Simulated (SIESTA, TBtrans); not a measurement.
# Green-function transport: 1 layer of Au in Rh(111), on the host's in-plane sites, first of a series, part 3 of 3

Aim: the trend of the conductance over a series that starts from 1 layer of Au in Rh(111), on the host's in-plane sites. The current runs along the third cell vector; the first and last atoms are layers of the leads.

SIESTA 5.4.2 and TBtrans 5.4.2; PBEsol, numerical atomic orbitals (DZP), PseudoDojo norm-conserving files converted to PSML; Green functions with half-infinite leads (the session's first sound run).

So far, conductance (G₀): step 4 (transmission at zero bias, 15 atoms, case layers 1) 0.857; step 6 (2 layers of Au in Rh(111), on the host's in-plane sites, case …) 0.551; step 8 (3 layers of Au in Rh(111), on the host's in-plane sites, case …) 0.508.

## 9. The junction at zero bias, 18 atoms, case layers 4

This step: PBEsol, numerical atomic orbitals (DZP), PseudoDojo norm-conserving files converted to PSML; periodic run of the junction (SIESTA 5.4.2).

System of this step: 4 layers of Au in Rh(111), on the host's in-plane sites. The cell holds 18 atoms: 14 Rh and 4 Au. Cell: a = 2.708 Å, b = 2.708 Å, c = 42.373 Å, α = 90.0°, β = 90.0°, γ = 60.0°. Regions: left electrode layer, 3 atoms (3 Rh); scattering region, 12 atoms (8 Rh and 4 Au); right electrode layer, 3 atoms (3 Rh). The structure's axis is c.

Changed here: layers 4.

Contents of DEV.fdf:

```
SystemLabel DEV
NumberOfAtoms 18
NumberOfSpecies 2
%block ChemicalSpeciesLabel
  1 45 Rh
  2 79 Au
%endblock ChemicalSpeciesLabel
LatticeConstant 1.0 Ang
%block LatticeVectors
  2.708219 0.000000 0.000000
  1.354109 2.345386 0.000000
  0.000000 0.000000 42.373417
%endblock LatticeVectors
AtomicCoordinatesFormat Ang
%block AtomicCoordinatesAndAtomicSpecies
  0.000000 0.000000 1.105626 1
  1.354109 0.781795 3.316877 1
  2.708219 1.563591 5.528129 1
  0.000000 0.000000 7.739380 1
  1.354109 0.781795 9.950632 1
  2.708219 1.563591 12.161883 1
  0.000000 0.000000 14.694496 2
  1.354109 0.781795 17.548470 2
  2.708219 1.563591 20.402444 2
  0.000000 0.000000 23.256418 2
  1.354109 0.781795 25.789030 1
  2.708219 1.563591 28.000282 1
  0.000000 0.000000 30.211533 1
  1.354109 0.781795 32.422785 1
  2.708219 1.563591 34.634036 1
  0.000000 0.000000 36.845288 1
  1.354109 0.781795 39.056540 1
  2.708219 1.563591 41.267791 1
%endblock AtomicCoordinatesAndAtomicSpecies
XC.Functional GGA
XC.Authors PBEsol
PAO.BasisSize DZP
PAO.EnergyShift 0.01 Ry
PAO.SplitNorm 0.15
Mesh.Cutoff 300 Ry
ElectronicTemperature 300 K
Spin non-polarized
MaxSCFIterations 200
SCF.MustConverge true
SCF.DM.Tolerance 0.0001
SCF.H.Tolerance 0.001 eV
SCF.Mixer.Method Pulay
SCF.Mixer.Weight 0.05
SCF.Mixer.History 10
WriteMullikenPop 1
%block kgrid.MonkhorstPack
  10 0 0 0.0
  0 10 0 0.0
  0 0 2 0.0
%endblock kgrid.MonkhorstPack
%block TS.Elecs
  Left
  Right
%endblock TS.Elecs
%block TS.Elec.Left
  HS ELEC.TSHS
  DM-init bulk
  chemical-potential Left
  semi-inf-direction -A3
  electrode-position 1
  bulk true
  Eta 0.0001 eV
  Out-of-core true
  tbt.Out-of-core false
%endblock TS.Elec.Left
%block TS.Elec.Right
  HS ELEC.TSHS
  DM-init bulk
  chemical-potential Right
  semi-inf-direction +A3
  electrode-position end -1
  bulk true
  Eta 0.0001 eV
  Out-of-core true
  tbt.Out-of-core false
%endblock TS.Elec.Right
%block TS.ChemPots
  Left
  Right
%endblock TS.ChemPots
%block TS.ChemPot.Left
  mu V/2
  contour.eq
    begin
      C-Left
      T-Left
    end
%endblock TS.ChemPot.Left
%block TS.Contour.C-Left
  part circle
  from -130.0 eV + V/2 to -10 kT + V/2
  points 40
  method g-legendre
%endblock TS.Contour.C-Left
%block TS.Contour.T-Left
  part tail
  from prev to inf
  points 10
  method g-fermi
%endblock TS.Contour.T-Left
%block TS.ChemPot.Right
  mu -V/2
  contour.eq
    begin
      C-Right
      T-Right
    end
%endblock TS.ChemPot.Right
%block TS.Contour.C-Right
  part circle
  from -130.0 eV - V/2 to -10 kT - V/2
  points 40
  method g-legendre
%endblock TS.Contour.C-Right
%block TS.Contour.T-Right
  part tail
  from prev to inf
  points 10
  method g-fermi
%endblock TS.Contour.T-Right
TS.Elecs.Neglect.Principal true
TS.Contours.Eq.Pole 2.5 eV
%block TS.Contours.nEq
  neq
%endblock TS.Contours.nEq
%block TS.Contour.nEq.neq
  part line
  from -|V|/2 - 5 kT to |V|/2 + 5 kT
  delta 0.02 eV
  method mid-rule
%endblock TS.Contour.nEq.neq
Diag.ParallelOverK true
SaveElectrostaticPotential true
DM.UseSaveDM true
SolutionMethod diagon
TS.HS.Save true
```

Command:

```console
$ OMP_NUM_THREADS=1 mpirun -n 4 siesta DEV.fdf > s3.scf0.out
```

Log:

```text
[...]
initatomlists: Number of atoms, orbitals, and projectors:     18   342   352
siesta: k-grid: Number of k-points = 116
Attempting to read DM from file... Failed...
InitMesh: MESH = 30 x 30 x 450 = 405000
[...]
iscf     Eharris(eV)        E_KS(eV)     FreeEng(eV)     dDmax    Ef(eV) dHmax(eV)
[...]
scf:   41   -60681.011981   -60681.011983   -60681.058423  0.000042 -2.912573  0.002192
   scf:   42   -60681.011985   -60681.011984   -60681.058423  0.000014 -2.912611  0.001738
   scf:   43   -60681.011986   -60681.011985   -60681.058423  0.000017 -2.912564  0.001542
   scf:   44   -60681.011987   -60681.011986   -60681.058423  0.000010 -2.912587  0.000307
[...]
SCF Convergence by DM+H criterion
max |DM_out - DM_in|         :     0.0000100938
max |H_out - H_in|      (eV) :     0.0003065269
SCF cycle converged after 44 iterations
siesta:         Total =  -60681.011986
siesta:         Fermi =      -2.912587
Job completed
```

Wall time 4.2 min (4 MPI ranks of Arm Neoverse V1, shared host); peak memory 1.1 GiB.

Counted from each run's Fermi level, the end layer's on-site energies lie 0.0010 eV from those of the bulk electrode, a small step on average.

## 10. Transmission at zero bias, 18 atoms, case layers 4

This step: PBEsol, numerical atomic orbitals (DZP), PseudoDojo norm-conserving files converted to PSML; Hamiltonian of the periodic cell between leads' self-energies (TBtrans 5.4.2).

Contents of TBT.fdf:

```
TS.Voltage 0 eV
TBT.HS DEV.TSHS
%block TBT.k
  18 0 0 0.0
  0 18 0 0.0
  0 0 1 0.0
%endblock TBT.k
%block TBT.Contour.line
  from -1.02 eV to 1.02 eV
  delta 0.04 eV
  method mid-rule
%endblock TBT.Contour.line
TBT.T.Bulk true
TBT.DOS.Gf true
TBT.T.Eig 0
TBT.Elecs.Eta 0.0001 eV
%include DEV.fdf
```

Command:

```console
$ OMP_NUM_THREADS=1 mpirun -n 4 tbtrans TBT.fdf > s3.tbt0.out
```

Log:

```text
[set-up: chosen lines alone; mixer, timer, moment and ruler lines and repeats of a warning are left out throughout]
                           *  WELCOME TO TBtrans  *
reinit: Reading from file TBT.fdf
reinit: System Label: DEV
tbt: Number of transport k-points = 164
tbt: Electronic temperature (reference)             =  300.0000 K
tbt: No applied bias
tbt:           >> Electrodes <<
tbt: >> Left
tbt:   Chemical shift                               =    0.000000 eV
tbt:   Electronic temperature                       =  300.000000 K
[...]
tbt:   Electronic temperature                       =  300.000000 K
tbt:   Electrode self-energy imaginary Eta          =  0.1000E-03 eV
ts:              >> TBtrans contour <<
 Left principal cell is perfect!
 Right principal cell is perfect!
Region (12): [A]-device
  [ 4 -- 15 ]
  [ 1 -- 3 ]
  [ 4 -- 6 ]
  [ 16 -- 18 ]
  [ 13 -- 15 ]
Region (5): [TRI] device region
tbt: [memory] sum of electrode and sparse: 6.254 MB
tbt: Estimated file size of DEV.TBT.nc: 11.018 MB
[...]
Currents (ensure entire Fermi function window):
Left -> Right, V [V] / I [A]:  0.00000     V /  0.00000     A
Left -> Right, V [V] / P [W]:  0.00000     V /  0.00000     W
```

It took 57 s on 4 MPI ranks; peak memory 0.23 GiB.

One spin. The transmission by energy, zero at the Fermi level:

```csv
energy (eV),transmission
-1.000,0.376
-0.920,0.412
-0.800,0.333
-0.720,0.362
-0.600,0.378
-0.560,0.422
-0.520,0.408
-0.440,0.380
-0.320,0.372
-0.240,0.394
-0.160,0.484
-0.040,0.501
0.000,0.489
0.040,0.484
0.080,0.501
0.160,0.462
0.240,0.427
0.320,0.471
0.440,0.475
0.480,0.483
0.520,0.463
0.600,0.440
0.720,0.352
0.800,0.338
0.920,0.271
1.000,0.279
```

The conductance is 0.490 G0, 0.57 times that of the case layers 1. Per area that is a resistance of 0.00167 Ω µm², or 1.22 fΩ m² once the contact resistance of the lead's 1.813 channels (thermal mean) is taken off.

## 11. Self-consistent junction, 0 V, 18 atoms, case layers 5

This step: PBEsol, numerical atomic orbitals (DZP), PseudoDojo norm-conserving files converted to PSML; periodic run of the junction (SIESTA 5.4.2).

System of this step: 5 layers of Au in Rh(111), on the host's in-plane sites. The cell holds 18 atoms: 13 Rh and 5 Au. Cell: a = 2.708 Å, b = 2.708 Å, c = 43.016 Å, α = 90.0°, β = 90.0°, γ = 60.0°. Regions: left electrode layer, 3 atoms (3 Rh); scattering region, 12 atoms (7 Rh and 5 Au); right electrode layer, 3 atoms (3 Rh). The structure's axis is c.

Changed here: layers 5.

DEV.fdf: that of step 9 with these lines changed.

```diff
@@ -11,3 +11,3 @@
   1.354109 2.345386 0.000000
-  0.000000 0.000000 42.373417
+  0.000000 0.000000 43.016139
 %endblock LatticeVectors
@@ -25,10 +25,10 @@
   0.000000 0.000000 23.256418 2
-  1.354109 0.781795 25.789030 1
-  2.708219 1.563591 28.000282 1
-  0.000000 0.000000 30.211533 1
-  1.354109 0.781795 32.422785 1
-  2.708219 1.563591 34.634036 1
-  0.000000 0.000000 36.845288 1
-  1.354109 0.781795 39.056540 1
-  2.708219 1.563591 41.267791 1
+  1.354109 0.781795 26.110392 2
+  2.708219 1.563591 28.643004 1
+  0.000000 0.000000 30.854256 1
+  1.354109 0.781795 33.065507 1
+  2.708219 1.563591 35.276759 1
+  0.000000 0.000000 37.488010 1
+  1.354109 0.781795 39.699262 1
+  2.708219 1.563591 41.910513 1
 %endblock AtomicCoordinatesAndAtomicSpecies
```

Command:

```console
$ OMP_NUM_THREADS=1 mpirun -n 4 siesta DEV.fdf > s4.scf0.out
```

Log:

```text
[...]
initatomlists: Number of atoms, orbitals, and projectors:     18   342   359
siesta: k-grid: Number of k-points = 116
Attempting to read DM from file... Failed...
InitMesh: MESH = 30 x 30 x 450 = 405000
[...]
iscf     Eharris(eV)        E_KS(eV)     FreeEng(eV)     dDmax    Ef(eV) dHmax(eV)
[...]
scf:   36   -61502.448896   -61502.448895   -61502.489673  0.000021 -2.824161  0.001140
   scf:   37   -61502.448896   -61502.448896   -61502.489673  0.000008 -2.824148  0.001500
   scf:   38   -61502.448902   -61502.448899   -61502.489673  0.000035 -2.824116  0.001203
   scf:   39   -61502.448902   -61502.448900   -61502.489673  0.000021 -2.824122  0.000722
[...]
SCF Convergence by DM+H criterion
max |DM_out - DM_in|         :     0.0000210763
max |H_out - H_in|      (eV) :     0.0007215737
SCF cycle converged after 39 iterations
siesta:         Total =  -61502.448900
siesta:         Fermi =      -2.824122
Job completed
```

Elapsed: 3.7 min, on 4 MPI ranks; peak memory 1.1 GiB.

Counted from each run's Fermi level, the end layer's on-site energies lie 3.4e-4 eV from those of the bulk electrode, a small step on average.

## 12. T(E) at 0 V, 18 atoms, case layers 5

This step: PBEsol, numerical atomic orbitals (DZP), PseudoDojo norm-conserving files converted to PSML; Hamiltonian of the periodic cell between leads' self-energies (TBtrans 5.4.2).

TBT.fdf is that of step 10.

Command:

```console
$ OMP_NUM_THREADS=1 mpirun -n 4 tbtrans TBT.fdf > s4.tbt0.out
```

Log:

```text
[set-up: chosen lines alone; mixer, timer, moment and ruler lines and repeats of a warning are left out throughout]
                           *  WELCOME TO TBtrans  *
reinit: Reading from file TBT.fdf
reinit: System Label: DEV
tbt: Number of transport k-points = 164
tbt: Electronic temperature (reference)             =  300.0000 K
tbt: No applied bias
tbt:           >> Electrodes <<
tbt: >> Left
tbt:   Chemical shift                               =    0.000000 eV
tbt:   Electronic temperature                       =  300.000000 K
[...]
tbt:   Electronic temperature                       =  300.000000 K
tbt:   Electrode self-energy imaginary Eta          =  0.1000E-03 eV
ts:              >> TBtrans contour <<
 Left principal cell is perfect!
 Right principal cell is perfect!
Region (12): [A]-device
  [ 4 -- 15 ]
  [ 1 -- 3 ]
  [ 4 -- 6 ]
  [ 16 -- 18 ]
  [ 13 -- 15 ]
Region (6): [TRI] device region
tbt: [memory] sum of electrode and sparse: 6.144 MB
tbt: Estimated file size of DEV.TBT.nc: 11.018 MB
[...]
Currents (ensure entire Fermi function window):
Left -> Right, V [V] / I [A]:  0.00000     V /  0.00000     A
Left -> Right, V [V] / P [W]:  0.00000     V /  0.00000     W
```

Run time: 57 s. Hardware: 4 MPI ranks; peak memory 0.23 GiB.

One spin. Table of transmission by energy, zero at the Fermi level:

```csv
energy (eV),transmission
-1.000,0.336
-0.920,0.351
-0.880,0.348
-0.840,0.378
-0.800,0.367
-0.720,0.362
-0.640,0.362
-0.600,0.363
-0.520,0.410
-0.480,0.419
-0.440,0.391
-0.360,0.354
-0.320,0.387
-0.240,0.387
-0.160,0.427
-0.120,0.416
-0.040,0.474
0.000,0.474
0.040,0.464
0.120,0.474
0.160,0.481
0.200,0.484
0.240,0.432
0.280,0.489
0.320,0.465
0.360,0.442
0.440,0.427
0.520,0.398
0.600,0.310
0.640,0.287
0.720,0.364
0.800,0.351
0.880,0.274
0.920,0.250
1.000,0.281
```

The conductance is 0.468 G0, 0.55 times that of the case layers 1. Per area that is a resistance of 0.00175 Ω µm², or 1.30 fΩ m² once the contact resistance of the lead's 1.813 channels (thermal mean) is taken off.

## 13. The junction at zero bias, 18 atoms, case layers 6

This step: PBEsol, numerical atomic orbitals (DZP), PseudoDojo norm-conserving files converted to PSML; periodic run of the junction (SIESTA 5.4.2).

System of this step: 6 layers of Au in Rh(111), on the host's in-plane sites. The cell holds 18 atoms: 12 Rh and 6 Au. Its edges and angles: a = 2.708 Å, b = 2.708 Å, c = 43.659 Å, α = 90.0°, β = 90.0°, γ = 60.0°. Regions: left electrode layer, 3 atoms (3 Rh); scattering region, 12 atoms (6 Rh and 6 Au); right electrode layer, 3 atoms (3 Rh). The structure's axis is c.

Changed here: layers 6.

DEV.fdf: that of step 11 with these lines changed.

```diff
@@ -11,3 +11,3 @@
   1.354109 2.345386 0.000000
-  0.000000 0.000000 43.016139
+  0.000000 0.000000 43.658861
 %endblock LatticeVectors
@@ -26,9 +26,9 @@
   1.354109 0.781795 26.110392 2
-  2.708219 1.563591 28.643004 1
-  0.000000 0.000000 30.854256 1
-  1.354109 0.781795 33.065507 1
-  2.708219 1.563591 35.276759 1
-  0.000000 0.000000 37.488010 1
-  1.354109 0.781795 39.699262 1
-  2.708219 1.563591 41.910513 1
+  2.708219 1.563591 28.964365 2
+  0.000000 0.000000 31.496978 1
+  1.354109 0.781795 33.708230 1
+  2.708219 1.563591 35.919481 1
+  0.000000 0.000000 38.130733 1
+  1.354109 0.781795 40.341984 1
+  2.708219 1.563591 42.553236 1
 %endblock AtomicCoordinatesAndAtomicSpecies
```

Command:

```console
$ OMP_NUM_THREADS=1 mpirun -n 4 siesta DEV.fdf > s5.scf0.out
```

Log:

```text
[...]
initatomlists: Number of atoms, orbitals, and projectors:     18   342   366
siesta: k-grid: Number of k-points = 116
Attempting to read DM from file... Failed...
InitMesh: MESH = 30 x 30 x 480 = 432000
[...]
iscf     Eharris(eV)        E_KS(eV)     FreeEng(eV)     dDmax    Ef(eV) dHmax(eV)
[...]
scf:   32   -62323.860723   -62323.860689   -62323.902197  0.000229 -2.739612  0.020382
   scf:   33   -62323.860709   -62323.860700   -62323.902200  0.000097 -2.739675  0.010408
   scf:   34   -62323.860693   -62323.860697   -62323.902201  0.000068 -2.739570  0.006076
   scf:   35   -62323.860700   -62323.860698   -62323.902201  0.000025 -2.739689  0.000975
[...]
SCF Convergence by DM+H criterion
max |DM_out - DM_in|         :     0.0000245916
max |H_out - H_in|      (eV) :     0.0009745328
SCF cycle converged after 35 iterations
siesta:         Total =  -62323.860698
siesta:         Fermi =      -2.739689
Job completed
```

Wall time 3.4 min (4 MPI ranks); peak memory 1.1 GiB.

Counted from each run's Fermi level, the end layer's on-site energies lie 0.0019 eV from those of the bulk electrode, a small step on average.

## 14. Transmission at zero bias, 18 atoms, case layers 6

This step: PBEsol, numerical atomic orbitals (DZP), PseudoDojo norm-conserving files converted to PSML; Hamiltonian of the periodic cell between leads' self-energies (TBtrans 5.4.2).

TBT.fdf is that of step 12.

Command:

```console
$ OMP_NUM_THREADS=1 mpirun -n 4 tbtrans TBT.fdf > s5.tbt0.out
```

Log:

```text
[set-up: chosen lines alone; mixer, timer, moment and ruler lines and repeats of a warning are left out throughout]
                           *  WELCOME TO TBtrans  *
reinit: Reading from file TBT.fdf
reinit: System Label: DEV
tbt: Number of transport k-points = 164
tbt: Electronic temperature (reference)             =  300.0000 K
tbt: No applied bias
tbt:           >> Electrodes <<
tbt: >> Left
tbt:   Chemical shift                               =    0.000000 eV
tbt:   Electronic temperature                       =  300.000000 K
[...]
tbt:   Electronic temperature                       =  300.000000 K
tbt:   Electrode self-energy imaginary Eta          =  0.1000E-03 eV
ts:              >> TBtrans contour <<
 Left principal cell is perfect!
 Right principal cell is perfect!
Region (12): [A]-device
  [ 4 -- 15 ]
  [ 1 -- 3 ]
  [ 4 -- 6 ]
  [ 16 -- 18 ]
  [ 13 -- 15 ]
Region (6): [TRI] device region
tbt: [memory] sum of electrode and sparse: 6.033 MB
tbt: Estimated file size of DEV.TBT.nc: 11.018 MB
[...]
Currents (ensure entire Fermi function window):
Left -> Right, V [V] / I [A]:  0.00000     V /  0.00000     A
Left -> Right, V [V] / P [W]:  0.00000     V /  0.00000     W
```

It took 58 s on 4 MPI ranks; peak memory 0.24 GiB.

One spin. Transmission against energy, zero at the Fermi level:

```csv
energy (eV),transmission
-1.000,0.337
-0.960,0.332
-0.880,0.308
-0.840,0.298
-0.800,0.298
-0.720,0.363
-0.680,0.374
-0.640,0.346
-0.560,0.367
-0.520,0.372
-0.440,0.393
-0.400,0.400
-0.360,0.410
-0.280,0.355
-0.240,0.387
-0.200,0.388
-0.120,0.445
-0.080,0.460
-0.040,0.453
0.000,0.447
0.040,0.455
0.080,0.468
0.120,0.460
0.200,0.445
0.240,0.409
0.280,0.442
0.320,0.464
0.360,0.459
0.400,0.395
0.440,0.408
0.520,0.417
0.560,0.408
0.640,0.261
0.680,0.243
0.720,0.241
0.800,0.247
0.840,0.243
0.880,0.275
0.960,0.264
1.000,0.254
```

The conductance is 0.453 G0, 0.53 times that of the case layers 1. Per area that is a resistance of 0.00181 Ω µm², or 1.36 fΩ m² once the contact resistance of the lead's 1.813 channels (thermal mean) is taken off.

## 15. Side by side

The runs compared:

```csv
case,conductance (G₀)
layers 1,0.8565
layers 2,0.5514
layers 3,0.5082
layers 4,0.4902
layers 5,0.4683
layers 6,0.4526
```

The runs together. Table of transmission by energy, zero at the Fermi level:

```csv
energy (eV),layers 1,layers 2,layers 3,layers 4,layers 5,layers 6
-1.000,0.741,0.478,0.443,0.376,0.336,0.337
-0.960,0.765,0.492,0.442,0.402,0.347,0.332
-0.920,0.764,0.466,0.418,0.412,0.351,0.318
-0.800,0.742,0.413,0.355,0.333,0.367,0.298
-0.680,0.699,0.510,0.383,0.362,0.377,0.374
-0.600,0.697,0.499,0.479,0.378,0.363,0.343
-0.520,0.717,0.530,0.422,0.408,0.410,0.372
-0.480,0.727,0.527,0.423,0.390,0.419,0.385
-0.400,0.669,0.473,0.396,0.364,0.360,0.400
-0.280,0.700,0.490,0.388,0.397,0.376,0.355
-0.200,0.751,0.500,0.434,0.431,0.394,0.388
-0.120,0.845,0.555,0.488,0.478,0.416,0.445
0.000,0.840,0.528,0.507,0.489,0.474,0.447
0.120,0.845,0.576,0.512,0.485,0.474,0.460
0.160,0.874,0.548,0.533,0.462,0.481,0.434
0.200,0.872,0.567,0.532,0.472,0.484,0.445
0.280,0.854,0.571,0.521,0.464,0.489,0.442
0.400,0.736,0.531,0.540,0.431,0.423,0.395
0.520,0.663,0.533,0.483,0.463,0.398,0.417
0.600,0.564,0.477,0.401,0.440,0.310,0.319
0.680,0.461,0.524,0.395,0.341,0.310,0.243
0.800,0.443,0.385,0.365,0.338,0.351,0.247
0.920,0.449,0.378,0.316,0.271,0.250,0.286
1.000,0.490,0.427,0.330,0.279,0.281,0.254
```

## 16. Trend over the series

This step: conductance over a series of junctions (SIESTA post-processed).

The members are gathered to read the trend.

The conductance by layers:

```csv
layers,"conductance (G0 = 2e²/h, a cell)"
1.00,0.857
2.00,0.551
3.00,0.508
4.00,0.490
5.00,0.468
6.00,0.453
```

## 17. Summary of results

* conductance, layers 1: 0.857 G₀
* conductance, layers 6: 0.453 G₀

What this shows: The conductance goes from 0.857 to 0.453 G0 as the number of layers goes from 1 to 6, falling at every step. In the case layers 1 the junction passes 47 % of what the lead's channels allow. The geometry stands as built, unrelaxed. The transverse mesh and the energy step were not refined, so the conductance is not shown to be converged. The film keeps the host's in-plane lattice and layer stacking, a strained phase that need not be stable. Spin-orbit coupling is left out. Of the session's 22 records, 8 are not shown: repeated electrode runs and relaxations, cycles of the same form as earlier ones, some side tests of settings, or summaries that rest on unsound runs.

[Logs are printed without paths, hosts, clocks, repeated set-up lines and the standing remarks that a program may print on its own settings, such as how far it seeks lower states.]

[Hosts, paths, dates, database ids (printed as entryN), source tags and the programs' standing remarks are cut or masked in the printed files.]

[The hand estimate by Mott's formula is printed only where it lies within 25 % of the full integral.]
